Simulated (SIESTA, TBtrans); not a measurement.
**1 layer of Al in Ta(110), on the host's in-plane sites: electron transport, first of a series**

How does the conductance change along a series of junctions, the first being 1 layer of Al in Ta(110), on the host's in-plane sites? The current runs along the third cell vector; the first and last atoms are layers of the leads.

Method: PBEsol, numerical atomic orbitals (DZP), PseudoDojo norm-conserving files converted to PSML; Green functions with half-infinite leads, in the first sound run; inputs show where later runs differ, in SIESTA 5.4.2 and TBtrans 5.4.2.

## 1. The structure

The cell holds 14 atoms: 13 Ta and 1 Al. Its edges and angles: a = 3.320 Å, b = 2.875 Å, c = 32.634 Å, α = 90.0°, β = 90.0°, γ = 54.7°. Regions: left electrode layer, 4 atoms (4 Ta); scattering region, 6 atoms (5 Ta and 1 Al); right electrode layer, 4 atoms (4 Ta). The structure's axis is c.

As a file:

```xyz
14
Lattice="3.3200 0.0000 0.0000 1.6600 2.3476 0.0000 0.0000 0.0000 32.6338" Properties=species:S:1:pos:R:3 pbc="T T T"
Ta    0.0000    0.0000    1.1738
Ta    1.6600    0.0000    3.5214
Ta    0.0000    0.0000    5.8690
Ta    1.6600    0.0000    8.2166
Ta    0.0000    0.0000   10.5642
Ta    1.6600    0.0000   12.9118
Al    0.0000    0.0000   15.1431
Ta    1.6600    0.0000   17.3744
Ta    0.0000    0.0000   19.7220
Ta    1.6600    0.0000   22.0696
Ta    0.0000    0.0000   24.4172
Ta    1.6600    0.0000   26.7648
Ta    0.0000    0.0000   29.1124
Ta    1.6600    0.0000   31.4600
```

## 2. The electrode

First the electrode alone: a periodic run of one principal layer, saved for the self-energies. Its Fermi level is the reference for all that follows.

ELEC.fdf reads:

```
SystemLabel ELEC
NumberOfAtoms 4
NumberOfSpecies 2
%block ChemicalSpeciesLabel
  1 73 Ta
  2 13 Al
%endblock ChemicalSpeciesLabel
LatticeConstant 1.0 Ang
%block LatticeVectors
  3.320000 0.000000 0.000000
  1.660000 2.347595 0.000000
  0.000000 0.000000 9.390378
%endblock LatticeVectors
AtomicCoordinatesFormat Ang
%block AtomicCoordinatesAndAtomicSpecies
  0.000000 0.000000 1.173797 1
  1.660000 0.000000 3.521392 1
  0.000000 0.000000 5.868986 1
  1.660000 0.000000 8.216581 1
%endblock AtomicCoordinatesAndAtomicSpecies
XC.Functional GGA
XC.Authors PBEsol
PAO.BasisSize DZP
PAO.EnergyShift 0.01 Ry
PAO.SplitNorm 0.15
Mesh.Cutoff 300 Ry
ElectronicTemperature 300 K
Spin non-polarized
MaxSCFIterations 200
SCF.MustConverge true
SCF.DM.Tolerance 0.0001
SCF.H.Tolerance 0.001 eV
SCF.Mixer.Method Pulay
SCF.Mixer.Weight 0.05
SCF.Mixer.History 10
WriteMullikenPop 1
%block kgrid.MonkhorstPack
  8 0 0 0.0
  0 10 0 0.0
  0 0 10 0.0
%endblock kgrid.MonkhorstPack
Diag.ParallelOverK true
TS.HS.Save true
TS.DE.Save true
```

Started as:

```sh
> OMP_NUM_THREADS=1 mpirun -n 4 siesta ELEC.fdf > s0.lead.out
```

Output:

```text
[set-up: chosen lines alone; mixer, timer, moment and ruler lines and repeats of a warning are left out throughout]
                           *  WELCOME TO SIESTA  *
reinit: Reading from file ELEC.fdf
reinit: System Label: ELEC
Semicore shell(s) with  8 electrons included in the valence for Ta
%block PAO.Basis                 # Define Basis set
# WARNING: This information might be incomplete!
Ta                    5                    # Species label, number of l-shells
 n=5   0   1                         # n, l, Nzeta
   2.856
   1.000
 n=6   0   2                         # n, l, Nzeta
   6.735      4.992
   1.000      1.000
 n=5   1   1                         # n, l, Nzeta
   3.407
   1.000
 n=6   1   1                         # n, l, Nzeta
   6.735
   1.000
 n=5   2   2                         # n, l, Nzeta
   6.033      4.223
   1.000      1.000
Al                    2                    # Species label, number of l-shells
 n=3   0   2                         # n, l, Nzeta
   6.130      4.453
   1.000      1.000
 n=3   1   2 P   1                   # n, l, Nzeta, Polarization, NzetaPol
   7.921      5.848
   1.000      1.000
%endblock PAO.Basis
siesta: System type = bulk
initatomlists: Number of atoms, orbitals, and projectors:      4    76   128
redata: Spin configuration                          = none
redata: Mesh Cutoff                                 =   300.0000 Ry
redata: Max. number of SCF Iter                     =      200
Total number of electrons:    52.000000
siesta: k-grid: Number of k-points = 449
Attempting to read DM from file... Failed...
InitMesh: MESH = 30 x 30 x 100 = 90000
InitMesh: Mesh cutoff (required, used) =   300.000   313.427 Ry
[...]
iscf     Eharris(eV)        E_KS(eV)     FreeEng(eV)     dDmax    Ef(eV) dHmax(eV)
   scf:    1    -7078.158675    -7078.458213    -7078.466892  0.644979 -2.945808  5.321297
   scf:    2    -7079.119504    -7078.791119    -7078.800209  0.019296 -2.997564  4.920173
   scf:    3    -7082.013167    -7080.760424    -7080.773155  0.194558 -3.681394  0.042929
   scf:    4    -7080.761853    -7080.761255    -7080.773905  0.003031 -3.669750  0.044648
   scf:    5    -7080.762440    -7080.761872    -7080.774340  0.007160 -3.676308  0.012051
   scf:    6    -7080.761878    -7080.761875    -7080.774339  0.000136 -3.676435  0.012054
   scf:    7    -7080.761867    -7080.761872    -7080.774349  0.000481 -3.678335  0.004483
mix: Pulay -- inversion failed, > SVD [rank/size] 4 / 6
   scf:    8    -7080.761871    -7080.761871    -7080.774350  0.000021 -3.678425  0.004133
   scf:    9    -7080.761871    -7080.761871    -7080.774350  0.000013 -3.678479  0.003947
   scf:   10    -7080.761871    -7080.761871    -7080.774350  0.000013 -3.678532  0.003762
   scf:   11    -7080.761870    -7080.761871    -7080.774350  0.000013 -3.678584  0.003579
   scf:   12    -7080.761859    -7080.761865    -7080.774351  0.000219 -3.679454  0.000273
   scf:   13    -7080.761864    -7080.761864    -7080.774351  0.000036 -3.679603  0.000008
SCF Convergence by DM+H criterion
max |DM_out - DM_in|         :     0.0000361799
max |H_out - H_in|      (eV) :     0.0000084880
SCF cycle converged after 13 iterations
[...]
siesta: E_KS(eV) =            -7080.7619
[...]
Max    0.000001    constrained
[...]
siesta: Final energy (eV):
siesta:  Band Struct. =   -1577.914488
siesta:       Kinetic =    1858.516557
siesta:       Hartree =     801.439996
siesta:         Edftu =       0.000000
siesta:       Eso     =       0.000000
siesta:    Ext. field =       0.000000
siesta:         Exch. =   -1478.255411
siesta:         Corr. =    -119.000926
siesta:     Bulk bias =       0.000000
siesta:   Exch.-corr. =   -1597.256337
siesta:  Ion-electron =   -3933.682239
siesta:       Ion-ion =   -4209.779842
siesta:       Ekinion =       0.000000
siesta: D3 dispersion =       0.000000
siesta:         Total =   -7080.761864
siesta:         Fermi =      -3.679603
[...]
WARNING: BASIS_ENTHALPY and BASIS_HARRIS_ENTHALPY files are deprecated. They will be removed in future releases.
[...]
Mulliken Atomic Populations:
Atom #   charge [q] valence [e]  Species
     1    -0.000000   13.000000  Ta
     2    -0.000000   13.000000  Ta
     3     0.000000   13.000000  Ta
     4     0.000000   13.000000  Ta
--------------------
 Total    -0.000000
[...]
Job completed
Job completed
```

Wall time 19 s (4 MPI ranks of Arm Neoverse V1, shared host); peak memory 0.74 GiB.

This step gave:

```yaml
free_energy: -7080.7744 eV
fermi_energy: -3.680 eV
orbitals: 76
largest_coupling_past_the_next_principal_layer: 0 eV
```

SIESTA lists orbital radii in bohr. The longest on the lead's atoms, 6.74 bohr, is 3.56 Å, so two such orbitals overlap up to 7.13 Å; the nearest atoms of layers two apart are 11.85 Å apart. The projectors of the pseudopotentials let the Hamiltonian reach a little farther than the overlap.

A principal layer may touch only the next one. The stored Hamiltonian has no element past the next layer.

## 3. Self-consistent junction, 0 V, 14 atoms, case layers 1

This step: PBEsol, numerical atomic orbitals (DZP), PseudoDojo norm-conserving files converted to PSML; periodic run of the junction (SIESTA 5.4.2).

The junction runs as a periodic cell, and its Hamiltonian is saved for the transmission.

DEV.fdf reads:

```
SystemLabel DEV
NumberOfAtoms 14
NumberOfSpecies 2
%block ChemicalSpeciesLabel
  1 73 Ta
  2 13 Al
%endblock ChemicalSpeciesLabel
LatticeConstant 1.0 Ang
%block LatticeVectors
  3.320000 0.000000 0.000000
  1.660000 2.347595 0.000000
  0.000000 0.000000 32.633790
%endblock LatticeVectors
AtomicCoordinatesFormat Ang
%block AtomicCoordinatesAndAtomicSpecies
  0.000000 0.000000 1.173797 1
  1.660000 0.000000 3.521392 1
  0.000000 0.000000 5.868986 1
  1.660000 0.000000 8.216581 1
  0.000000 0.000000 10.564175 1
  1.660000 0.000000 12.911770 1
  0.000000 0.000000 15.143098 2
  1.660000 0.000000 17.374426 1
  0.000000 0.000000 19.722020 1
  1.660000 0.000000 22.069615 1
  0.000000 0.000000 24.417209 1
  1.660000 0.000000 26.764804 1
  0.000000 0.000000 29.112398 1
  1.660000 0.000000 31.459993 1
%endblock AtomicCoordinatesAndAtomicSpecies
XC.Functional GGA
XC.Authors PBEsol
PAO.BasisSize DZP
PAO.EnergyShift 0.01 Ry
PAO.SplitNorm 0.15
Mesh.Cutoff 300 Ry
ElectronicTemperature 300 K
Spin non-polarized
MaxSCFIterations 200
SCF.MustConverge true
SCF.DM.Tolerance 0.0001
SCF.H.Tolerance 0.001 eV
SCF.Mixer.Method Pulay
SCF.Mixer.Weight 0.05
SCF.Mixer.History 10
WriteMullikenPop 1
%block kgrid.MonkhorstPack
  8 0 0 0.0
  0 10 0 0.0
  0 0 2 0.0
%endblock kgrid.MonkhorstPack
%block TS.Elecs
  Left
  Right
%endblock TS.Elecs
%block TS.Elec.Left
  HS ELEC.TSHS
  DM-init bulk
  chemical-potential Left
  semi-inf-direction -A3
  electrode-position 1
  bulk true
  Eta 0.0001 eV
  Out-of-core true
  tbt.Out-of-core false
%endblock TS.Elec.Left
%block TS.Elec.Right
  HS ELEC.TSHS
  DM-init bulk
  chemical-potential Right
  semi-inf-direction +A3
  electrode-position end -1
  bulk true
  Eta 0.0001 eV
  Out-of-core true
  tbt.Out-of-core false
%endblock TS.Elec.Right
%block TS.ChemPots
  Left
  Right
%endblock TS.ChemPots
%block TS.ChemPot.Left
  mu V/2
  contour.eq
    begin
      C-Left
      T-Left
    end
%endblock TS.ChemPot.Left
%block TS.Contour.C-Left
  part circle
  from -90.0 eV + V/2 to -10 kT + V/2
  points 40
  method g-legendre
%endblock TS.Contour.C-Left
%block TS.Contour.T-Left
  part tail
  from prev to inf
  points 10
  method g-fermi
%endblock TS.Contour.T-Left
%block TS.ChemPot.Right
  mu -V/2
  contour.eq
    begin
      C-Right
      T-Right
    end
%endblock TS.ChemPot.Right
%block TS.Contour.C-Right
  part circle
  from -90.0 eV - V/2 to -10 kT - V/2
  points 40
  method g-legendre
%endblock TS.Contour.C-Right
%block TS.Contour.T-Right
  part tail
  from prev to inf
  points 10
  method g-fermi
%endblock TS.Contour.T-Right
TS.Elecs.Neglect.Principal true
TS.Contours.Eq.Pole 2.5 eV
%block TS.Contours.nEq
  neq
%endblock TS.Contours.nEq
%block TS.Contour.nEq.neq
  part line
  from -|V|/2 - 5 kT to |V|/2 + 5 kT
  delta 0.02 eV
  method mid-rule
%endblock TS.Contour.nEq.neq
Diag.ParallelOverK true
SaveElectrostaticPotential true
DM.UseSaveDM true
SolutionMethod diagon
TS.HS.Save true
```

Started as:

```sh
> OMP_NUM_THREADS=1 mpirun -n 4 siesta DEV.fdf > s0.scf0.out
```

Output:

```text
[set-up: chosen lines alone; mixer, timer, moment and ruler lines and repeats of a warning are left out throughout]
                           *  WELCOME TO SIESTA  *
reinit: Reading from file DEV.fdf
reinit: System Label: DEV
Semicore shell(s) with  8 electrons included in the valence for Ta
# WARNING: This information might be incomplete!
siesta: System type = bulk
initatomlists: Number of atoms, orbitals, and projectors:     14   260   434
redata: Spin configuration                          = none
redata: Mesh Cutoff                                 =   300.0000 Ry
redata: Max. number of SCF Iter                     =      200
Total number of electrons:   172.000000
siesta: k-grid: Number of k-points = 93
Attempting to read DM from file... Failed...
InitMesh: MESH = 30 x 30 x 360 = 324000
InitMesh: Mesh cutoff (required, used) =   300.000   336.335 Ry
[...]
iscf     Eharris(eV)        E_KS(eV)     FreeEng(eV)     dDmax    Ef(eV) dHmax(eV)
   scf:    1   -23011.885047   -23051.393669   -23051.424042  1.187036 -2.996232 42.658735
   scf:    2   -19252.542293   -21870.282685   -21870.309990  0.557536 -2.942398300.786280
   scf:    3   -22906.648151   -23058.538240   -23058.573170  0.444280 -3.084419 33.076548
   scf:    4   -23065.134490   -23067.593361   -23067.625836  0.075551 -3.104028 11.125266
   scf:    5   -23072.110851   -23070.324850   -23070.359299  0.042194 -3.172998  5.504879
   scf:    6   -23074.867467   -23072.844369   -23072.880090  0.074358 -3.316129  5.013367
   scf:    7   -23070.147173   -23072.372391   -23072.408914  0.034591 -3.395703 13.064856
   scf:    8   -23075.545472   -23074.842714   -23074.877667  0.046053 -3.519826  2.976588
   scf:    9   -23075.205275   -23075.386186   -23075.420398  0.070830 -3.697956  6.027564
   scf:   10   -23075.924828   -23075.749391   -23075.784229  0.011458 -3.716274  2.739997
   scf:   11   -23073.821205   -23075.330311   -23075.365848  0.030795 -3.756436  6.379886
   scf:   12   -23075.535213   -23075.865144   -23075.901049  0.021625 -3.760494  1.955872
   scf:   13   -23075.909016   -23075.909600   -23075.945592  0.001804 -3.761330  0.151923
   scf:   14   -23075.912140   -23075.911182   -23075.947147  0.000959 -3.761710  0.209024
   scf:   15   -23075.916256   -23075.913989   -23075.949888  0.002745 -3.762323  0.208757
   scf:   16   -23075.916883   -23075.915682   -23075.951525  0.002315 -3.763011  0.072796
   scf:   17   -23075.916462   -23075.916123   -23075.951921  0.000964 -3.762921  0.029380
   scf:   18   -23075.916421   -23075.916326   -23075.952083  0.000993 -3.763215  0.071076
   scf:   19   -23075.916386   -23075.916384   -23075.952140  0.000150 -3.763448  0.016007
   scf:   20   -23075.916486   -23075.916437   -23075.952182  0.000306 -3.763765  0.019302
   scf:   21   -23075.916513   -23075.916478   -23075.952214  0.000293 -3.764061  0.017811
   scf:   22   -23075.916567   -23075.916526   -23075.952250  0.000391 -3.764473  0.008350
   scf:   23   -23075.916607   -23075.916568   -23075.952278  0.000375 -3.764805  0.008355
   scf:   24   -23075.916650   -23075.916610   -23075.952302  0.000284 -3.764846  0.007427
   scf:   25   -23075.916637   -23075.916624   -23075.952308  0.000093 -3.764837  0.003886
   scf:   26   -23075.916652   -23075.916638   -23075.952314  0.000102 -3.764823  0.004096
   scf:   27   -23075.916671   -23075.916655   -23075.952320  0.000131 -3.764779  0.006912
   scf:   28   -23075.916667   -23075.916661   -23075.952322  0.000073 -3.764791  0.004132
   scf:   29   -23075.916671   -23075.916666   -23075.952323  0.000076 -3.764812  0.003666
   scf:   30   -23075.916668   -23075.916667   -23075.952323  0.000011 -3.764811  0.002615
   scf:   31   -23075.916674   -23075.916671   -23075.952324  0.000070 -3.764857  0.001221
   scf:   32   -23075.916674   -23075.916672   -23075.952324  0.000033 -3.764883  0.000882
SCF Convergence by DM+H criterion
max |DM_out - DM_in|         :     0.0000333415
max |H_out - H_in|      (eV) :     0.0008818895
SCF cycle converged after 32 iterations
[...]
siesta: E_KS(eV) =           -23075.9167
[...]
Max    0.443368    constrained
[...]
siesta: Final energy (eV):
siesta:  Band Struct. =   -5170.481600
siesta:       Kinetic =    6062.878503
siesta:       Hartree =    4809.183948
siesta:         Edftu =       0.000000
siesta:       Eso     =       0.000000
siesta:    Ext. field =       0.000000
siesta:         Exch. =   -4829.391878
siesta:         Corr. =    -391.122719
siesta:     Bulk bias =       0.000000
siesta:   Exch.-corr. =   -5220.514597
siesta:  Ion-electron =  -17228.911538
siesta:       Ion-ion =  -11498.552988
siesta:       Ekinion =       0.000000
siesta: D3 dispersion =       0.000000
siesta:         Total =  -23075.916672
siesta:         Fermi =      -3.764883
siesta: Atomic forces (eV/Ang):
siesta:      1   -0.000000    0.000000    0.020628
siesta:      2   -0.000000   -0.000000   -0.029389
siesta:      3   -0.000000    0.000000   -0.013408
siesta:      4   -0.000000   -0.000000    0.096559
siesta:      5    0.000000   -0.000000    0.064098
siesta:      6    0.000000   -0.000000   -0.443368
siesta:      7   -0.000000   -0.000000   -0.000445
siesta:      8   -0.000000    0.000000    0.441661
siesta:      9   -0.000000   -0.000000   -0.065205
siesta:     10    0.000000    0.000000   -0.097966
siesta:     11   -0.000000    0.000000    0.013606
siesta:     12    0.000000   -0.000000    0.030271
siesta:     13    0.000000   -0.000000   -0.021204
siesta:     14    0.000000    0.000000    0.002004
siesta: ----------------------------------------
siesta:    Tot   -0.000000   -0.000000   -0.002158
[...]
WARNING: BASIS_ENTHALPY and BASIS_HARRIS_ENTHALPY files are deprecated. They will be removed in future releases.
[...]
Mulliken Atomic Populations:
Atom #   charge [q] valence [e]  Species
     1     0.000238   12.999762  Ta
     2     0.001776   12.998224  Ta
     3     0.000602   12.999398  Ta
     4    -0.002899   13.002899  Ta
     5    -0.008352   13.008352  Ta
     6     0.255899   12.744101  Ta
     7    -0.492685    3.492685  Al
     8     0.255913   12.744087  Ta
     9    -0.008350   13.008350  Ta
    10    -0.002927   13.002927  Ta
    11     0.000582   12.999418  Ta
    12     0.001800   12.998200  Ta
    13     0.000261   12.999739  Ta
    14    -0.001858   13.001858  Ta
--------------------
 Total     0.000000
[...]
Job completed
Job completed
```

It took 1.7 min on 4 MPI ranks; peak memory 1.1 GiB.

This step gave:

```
free energy  : -23075.9523 eV
Fermi energy : -3.765 eV
orbitals     : 260
lead step    : 0.002065 eV
```

This run is periodic; the leads' self-energies come in only at the next step. Counted from each run's Fermi level, the end layer's on-site energies lie 0.0021 eV from those of the bulk electrode, a small step on average.

(Continued in part 2 of 3.)

[Logs are printed without paths, hosts, clocks, repeated set-up lines and the standing remarks that a program may print on its own settings, such as how far it seeks lower states.]

[Hosts, paths, dates, database ids (printed as entryN), source tags and the programs' standing remarks are cut or masked in the printed files.]

[The hand estimate by Mott's formula is printed only where it lies within 25 % of the full integral.]
